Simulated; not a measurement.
# From PBE to G0W0: HfSeS (1T monolayer (Janus)), part 2 of 2

Aim: the quasiparticle gap of HfSeS (1T monolayer (Janus)), starting from PBE.

PBE, then G0W0 on it, plane waves, PAW. Known limits of the many-body steps: finite bands, screening cutoff and k mesh; no spin-orbit coupling in G0W0; screening cutoff under 40 eV in some runs; crude mesh.

So far. Step 2 (Bands along the symmetry lines): Over mesh and path the gap is 0.853 eV, from k = Γ to k = (0.500, 0.000, 0.000). The least direct gap found is 1.620 eV, at k = Γ. The program's warnings for this run: xc potential rough in thin density. Step 3 (One-shot GW): Over 6 of 7 irreducible mesh points the G0W0 gap is 1.892 eV, from k = Γ to k = (0.000, -0.500, 0.000). The PBE gap of this run on the mesh is 0.854 eV.

In doubt: masses and optical values from hybrid runs of this build are listed as unsure (in some of the runs), which bears on the screening that GW takes from such a start.

## Step 4: Spin-orbit coupling

This run has two-component orbitals with spin-orbit coupling.

This step: DFT, PBE with spin-orbit coupling, plane waves, PAW; PAW set soft_1.

input.yaml

```yaml
crystal:
  lattice:
    - [3.7179336026, 0.0, 0.0]
    - [-1.8589668013, 3.2198249494, 0.0]
    - [0.0, 0.0, 29.2]
  atoms:
    - { symbol: Hf, position: [0.0, 0.0, 0.5040334804] }
    - { symbol: S, position: [0.3333333333, 0.6666666667, 0.5515380749] }
    - { symbol: Se, position: [0.6666666667, 0.3333333333, 0.4484619251] }
  periodic: [true, true, false]
kpoints:
  mp_grid: { grid: [9, 9, 1] }
  band_path:
    path:
      - [0, 0, 0]
      - [0.5, 0, 0]
      - [0.3333333333333, 0.3333333333333, 0]
      - [0, 0, 0]
    npoints: 10
hamiltonian:
  xc: pbe
  pseudopotentials: { kind: paw_fr, paw: { folder: soft_1 } }
scf:
  occupations: { method: fermi_dirac, width: 0.02 }
  n_extra_bands: 10
magnetization:
  noncollinear: true
  spin_orbit: true
output:
  eigenvalues: true
```

Run with:

```
> dft run input.yaml --threads 4 --pin off --max-ram 17510MiB --backend cpu --events-out ev --progress --plain --runs-dir out
```

Numbers of over 12 decimals in the logs are rounded to 6 here.

The log of the run:

```text
[...]
non-collinear run that drives no moment, with spin-orbit: no starting moment large enough to seed its density (crystal.atoms[].spin), no starting occupations that ask for one, no magnetisation constraint and no magnetic field, so the semilocal B_xc is pinned to zero
Crystal: 3 atoms, lattice volume = 349.556 Å³
Basis set: ecut = 420 eV, 6865 PW (Γ)
Bands: 58, of which v1, the nominal top of the filled ones, is band 48 counted from 1 (47 counted from 0)
Symmetry: 6 space group operations + 6 with time reversal
[...]
k-points: 12 of 81 (time reversal used)
Projection manifold: j_resolved (fully-relativistic pseudo-atomic orbitals)
[...]
SCF iter   1: F=—  HF=-22117.279796 eV  |F-HF|=—  |Δ(HF+E_count)|=         —  Δρ=2.15e-2  dr2=2.67e0  dr2_m=0.00e0 (ungated)  ethr=3.10e-3  |M|=0.00e0 ∫|m|=0.00e0 μB  |m|>n=0.0e0 m-floor=0.0e0 τ_xc=0.0e0  β_m=0.30  ⟨swp⟩=13.7  Hψ=4559  notcnv=0
[...]
spin=Noncollinear: Resta preconditioning applied to the charge; magnetization (m_x, m_y, m_z) channels mix plain (no charge-response kernel on spin).
SCF iter   2: F=—  HF=-22116.661415 eV  |F-HF|=—  |Δ(HF+E_count)|=   6.18e-1  Δρ=1.15e-2  dr2=5.86e-1  dr2_m=0.00e0 (ungated)  ethr=3.10e-3  |M|=0.00e0 ∫|m|=0.00e0 μB  |m|>n=0.0e0 m-floor=0.0e0 τ_xc=0.0e0  β_m=0.40  ⟨swp⟩=4.0  Hψ=1161  notcnv=0  defer=46
[...]
SCF iter  10: F=-22116.537932 eV  HF=-22116.537932 eV  |F-HF|=2.20e-8  |Δ(HF+E_count)|=   2.46e-7  Δρ=2.29e-6  dr2=3.91e-8  dr2_m=0.00e0 (ungated)  ethr=2.08e-10  |M|=0.00e0 ∫|m|=0.00e0 μB  |m|>n=0.0e0 m-floor=0.0e0 τ_xc=0.0e0  ⟨swp⟩=19.8  Hψ=4275  notcnv=0
SCF 1 converged in 10 iterations: F = -22116.537932 eV  dr2 = 3.91e-8
[...]
SCF converged after 10 iterations
Magnetization: |M| = 0.0000 μB,  M = (+0.0000, +0.0000, +0.0000) μB
Absolute magnetization: 0.0000 μB (∫|m|)
  site 0: m = (+0.0000, +0.0000, +0.0000) μB, |m| = 0.0000 μB  (R = 1.05 Å)
  site 1: m = (+0.0000, +0.0000, +0.0000) μB, |m| = 0.0000 μB  (R = 1.05 Å)
  site 2: m = (+0.0000, +0.0000, +0.0000) μB, |m| = 0.0000 μB  (R = 1.11 Å)
Free energy (F): -22116.537932 eV
[...]
Internal energy: -22116.537932 eV  (E = F + TS)
E sigma→0 (E₀):  -22116.537932 eV
Fermi energy:    -5.323625 eV
[...]
--- Band table (eV; the first three rows and the last of 12) ---
  k-point 0: bands = [... 44 lower, -5.9400, -5.9400, -5.6818, -5.6818, -4.2141, -4.2141, -4.1697, -4.1697, ... 6 higher]
  k-point 1: bands = [... 44 lower, -6.7280, -6.4902, -6.1481, -6.1122, -4.2009, -4.1791, -3.7748, -3.7741, ... 6 higher]
  k-point 2: bands = [... 44 lower, -6.7728, -6.6981, -6.4881, -6.4845, -4.4984, -4.4700, -3.1425, -3.1374, ... 6 higher]
  k-point 11: bands = [... 44 lower, -7.9617, -7.8464, -7.8298, -7.7924, -3.5028, -3.5008, -3.0104, -2.7431, ... 6 higher]
  ° read free of the cell's end (the report's vacuum.weakly_bound_levels)
```

The job ended after 42 s (4 threads of Arm Neoverse V2, shared host; peak memory 1.8 GiB; 2.7 min of CPU time).

Numbers from this step:

| Property | Result |
| --- | --- |
| filled bands | 48 |
| gap | 0.7352 eV |
| valence top at | Γ |
| conduction bottom at | M |
| least direct gap | 1.468 eV |
| cell height | 29.2 Å |
| thickness between outer atoms | 3.010 Å |
| ionisation potential (top face) | 5.674 eV |
| electron affinity (top face) | 4.939 eV |

Over mesh and path the gap is 0.735 eV, from k = Γ to k = (0.500, 0.000, 0.000). The least direct gap found is 1.468 eV, at k = Γ. On the 9×9×1 mesh alone the same run gives 0.748 eV, so that mesh misses an edge of PBE+SOC: 0.748 − 0.735 = +0.013 eV. PBE+SOC against PBE: 0.735 − 0.853 = −0.118 eV. The runs also differ in mesh (6×6×1 and 9×9×1), so how much of this comes from spin-orbit coupling alone is not known.

## Step 5: Side by side

Each gap is the least one over the points named; times are wall times on shared hosts, not benchmarks. A G0W0 time includes the run's own self-consistent start. Rows marked * are further runs, not shown as steps, whose inputs differ from the G0W0 step on the same start in the columns given; solver thresholds can differ too. Symmetry makes (0.500, 0.000, 0.000) and (0.000, -0.500, 0.000) one point.

```tsv
level	mesh	files, cutoff	bands summed, screening	points	gap (eV)	valence top	conduction bottom	least direct gap (eV)	time
PBE	6×6×1	soft_1 PAW, 420 eV	-	mesh and path	0.853	Γ	(0.500, 0.000, 0.000)	1.620	5 s
PBE+SOC	9×9×1	soft_1 PAW, 420 eV	-	mesh and path	0.735	Γ	(0.500, 0.000, 0.000)	1.468	42 s
G0W0@PBE*	6×6×1	soft_1 PAW, 420 eV	135, 27 eV	6 of 7 irreducible mesh points	1.762	Γ	(0.000, -0.500, 0.000)	2.663	28 s
G0W0@PBE*	6×6×1	soft_1 PAW, 420 eV	338, 54 eV	6 of 7 irreducible mesh points	1.794	Γ	(0.000, -0.500, 0.000)	2.666	2.3 min
G0W0@PBE	6×6×1	soft_1 PAW, 420 eV	701, 90 eV	6 of 7 irreducible mesh points	1.892	Γ	(0.000, -0.500, 0.000)	2.755	12 min
G0W0@PBE*	9×9×1	soft_1 PAW, 420 eV	338, 54 eV	8 of 12 irreducible mesh points	1.896	Γ	(0.000, 0.444, 0.000)	2.745	8.4 min
G0W0@PBE*	3×3×1	soft_1 PAW, 420 eV	338, 54 eV	all 3 irreducible mesh points	1.545	Γ	(0.000, 0.333, 0.000)	2.265	36 s
```

## Step 6: What came out

| Item | Value |
| --- | --- |
| PBE gap over mesh and path | 0.853 eV, from k = Γ to k = (0.500, 0.000, 0.000) |
| G0W0@PBE gap over 6 of 7 irreducible mesh points | 1.892 eV, from k = Γ to k = (0.000, -0.500, 0.000) |
| PBE+SOC gap over mesh and path | 0.735 eV |
| GW settings | 6×6×1 mesh, 677 empty bands, screening to 90 eV, PAW set soft_1 files |
| known limits | finite bands, screening cutoff and k mesh; no spin-orbit coupling in G0W0; screening cutoff under 40 eV in some runs; crude mesh |

In words: Over 6 of 7 irreducible mesh points the G0W0 gap is 1.892 eV, from k = Γ to k = (0.000, -0.500, 0.000). The PBE gap of this run on the mesh is 0.854 eV. The two states that bound the G0W0 gap lie that far apart at the start, so the correction of the gap is 1.892 − 0.854 = +1.038 eV. The valence state moves by −6.378 − (−5.813) = −0.565 eV and the conduction state by −4.485 − (−4.960) = +0.475 eV, on the run's own scale; with 135 bands the edge states move by −0.007 and +0.901 eV, so the split between the edges depends on the bands and cutoff. Both edges that PBE shows over mesh and path lie at k points where levels were corrected. Levels at other points were not corrected, so a lower G0W0 gap elsewhere in the zone is not ruled out. From 135 bands and 27 eV to 701 bands and 90 eV the gap moves by 1.892 − 1.762 = +0.130 eV (rung by rung 1.762, 1.794, 1.892 eV); bands and screening cutoff rise together, so their parts are not told apart. A line in one over the bands through the two highest rungs gives 1.892 + (1.892 − 1.794) × 338 / (701 − 338) = 1.983 eV, and through the pair below 1.794 + (1.794 − 1.762) × 135 / (338 − 135) = 1.815 eV. The two differ by 0.168 eV, not under the 0.030 eV asked, so the law does not hold well over these rungs and the limit is not known. With the 9×9×1 mesh in place of the 6×6×1 mesh and all else as in the G0W0@PBE row with 338 bands, the gap differs by 1.896 − 1.794 = +0.102 eV, and that of the start by 0.881 − 0.854 = +0.027 eV; an edge lies at another k point, so this need not be the shift of one pair of states. With the 3×3×1 mesh in place of the 6×6×1 mesh and all else as in the G0W0@PBE row with 338 bands, the gap differs by 1.545 − 1.794 = −0.249 eV, and that of the start by 0.937 − 0.854 = +0.083 eV; an edge lies at another k point, so this need not be the shift of one pair of states. G0W0 on other starts in this series, not shown as steps and not all at these settings: 2.276 eV on HSE06 (6×6×1, soft_1 PAW, 338 bands, 54 eV). PBE+SOC against PBE: 0.735 − 0.853 = −0.118 eV. The runs also differ in mesh (6×6×1 and 9×9×1), so how much of this comes from spin-orbit coupling alone is not known. What spin-orbit coupling does to the G0W0 levels was not computed, so no sum with the G0W0 gap is formed. For the further run with 338 bands on the 6×6×1 mesh, the program warns: eigensolver not converged. For the further run with 338 bands on the 9×9×1 mesh, the program warns: eigensolver not converged. For the further run with 338 bands on the 3×3×1 mesh, the program warns: eigensolver not converged. The G0W0 runs are scalar-relativistic. G0W0 is shown with one set of atomic data (soft_1 PAW), so the error from the files is not known here. A screening cutoff under 40 eV is crude: G0W0@PBE with 135 bands at 27 eV. The 3×3×1 mesh is crude for this cell: the images of its supercell lie only 11 Å apart. Failed or unusable runs on PBE in this series, left out of the table: G0W0@PBE (6×6×1 mesh, soft_1 PAW files, 420 eV, 1245 empty bands) reached its time limit after 25 min.

[Paths, hosts, dates, memory and timing lines, banners, echoed tables and standing remarks are left out of the program output.]

[Logs are printed without paths, hosts, clocks, repeated set-up lines and the standing remarks that a program may print on its own settings, such as how far it seeks lower states.]

[Runs of the session that timed out or met a known fault of the program may be left out.]

[Cells called generated may have been cut or substituted from an entry of the Crystallography Open Database or the Materials Project.]

[Hosts, paths, dates, database ids (printed as entryN), source tags and the programs' standing remarks are cut or masked in the printed files.]
